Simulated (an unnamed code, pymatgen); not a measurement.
# Diffraction from CaZnGaH with Ca on site 3 exchanged with Ga on site 1

Space group P3m1 (no. 156), a = 4.3398 Å, c = 4.1650 Å.

| site | atom | x | y | z |
| --- | --- | --- | --- | --- |
| 1b | Ga | 1/3 | 2/3 | 0.5441 |
| 1a | Zn | 0 | 0 | 0.5175 |
| 1c | Ca | 2/3 | 1/3 | 0.0370 |
| 1b | H | 1/3 | 2/3 | 0.9515 |

The structure is made up (other elements in a known structure type) and was relaxed with DFT (r2SCAN) in that symmetry; it need not be stable.

Calculated pattern (pymatgen): kinematic powder X-ray diffraction, neutral independent atoms without anomalous dispersion, Lorentz-polarisation factor of an unpolarised beam without monochromator, isotropic B of 1.02 Å² (Ga), 1.22 Å² (Zn), 1.49 Å² (Ca) and 1.77 Å² (H). In this Laue class inequivalent planes fall at the same angle; a line is named by one strong member, which may differ between radiations.

Radiation: Cu Kα1 X-rays, λ = 1.54056 Å; lines of intensity 0.1 or more. Sites are counted in the order of the table. The series: Ca on site 3 exchanged with Ga on site 1. At x = 0.5 the mixed sites hold 0.5 Ga, 0.5 Ca (multiplicity 1); 0.5 Ca, 0.5 Ga (multiplicity 1), and the other members scale with x.

Line positions don't change along the series; relative intensities do.

| 2θ (°) | hkl | x = 0 | 0.08 | 0.2 | 0.5 |
| --- | --- | --- | --- | --- | --- |
| 21.32 | 001 | 36.6 | 32.5 | 26.8 | 15.5 |
| 23.65 | 100 | 8.0 | 6.0 | 3.7 | 1.1 |
| 32.05 | 101 | 100.0 | 100.0 | 100.0 | 100.0 |
| 41.59 | 110 | 61.9 | 60.6 | 58.6 | 53.6 |
| 43.42 | 002 | 17.4 | 17.1 | 16.5 | 15.1 |
| 47.19 | 111 | 25.4 | 22.3 | 18.1 | 9.9 |
| 48.40 | 200 | 1.2 | 0.9 | 0.5 | 0.2 |
| 50.03 | 012 | 2.9 | 2.3 | 1.6 | 0.9 |
| 53.45 | 201 | 19.2 | 19.2 | 19.3 | 19.5 |
| 61.68 | 112 | 30.5 | 29.8 | 28.8 | 26.4 |

Among lines that reach an intensity of 2 and stay in both lists, at x = 0.5 100 falls most (8.0 to 1.1). Each list is scaled to its own strongest line, so a change of that line moves all others; ratios of lines are what counts.

The contrast between Ca and Ga is 11 electrons for X-rays and 2.59 fm for neutrons (4.7 and 7.288 fm).

**Question.** A further sample has I(201) = 19.37 and I(100) = 2.33. What is x?

The ratio I(201)/I(100) runs 2.414 at 0, 3.227 at 0.08, 5.276 at 0.2, 17.420 at 0.5. The sample's 8.313 interpolates to 0.314 on a logarithmic scale of the ratio; the value used was 0.3.

The same ends with neutrons of λ = 1.5402 Å (isotropic B of 0.82 Å² (Ga), 0.72 Å² (Zn), 0.91 Å² (Ca) and 1.5 Å² (H)), 2θ from 10° to 65°, the lines of either list (24 at most); a dash means under 0.1:

```
2θ (°)  hkl  x = 0    0.5
 21.31  001   28.0   16.4
 23.65  100    1.7    6.1
 32.04  101  100.0  100.0
 41.58  110   32.9   31.3
 43.41  002   13.0   12.3
 47.18  111   34.8   20.2
 48.38  200    0.4    1.4
 50.02  012    5.2    5.0
 53.43  201   36.6   36.7
 61.67  112   40.4   38.4
```

Wall times in the study that this comes from, which may hold more runs than are used here (CaZnGaH), all on 4 threads of Intel Xeon Platinum 8259CL at 2.50GHz (Skylake/Cascade Lake), shared host:

| program | run | level | atoms | k-mesh | cutoff | runs | wall time |
| --- | --- | --- | --- | --- | --- | --- | --- |
| pymatgen | X-ray powder pattern | – | – | – | – | 5 | 1.5 to 1.6 s each |
| pymatgen | neutron powder pattern | – | – | – | – | 2 | 1.5 s each |
| unnamed code | cell relaxation | r2SCAN | 4 | 7×7×6 | 500 eV | 1 | 33 s |

[Logs are printed without paths, hosts, clocks, repeated set-up lines and the standing remarks that a program may print on its own settings, such as how far it seeks lower states.]

[A formula made up here can match a known compound.]
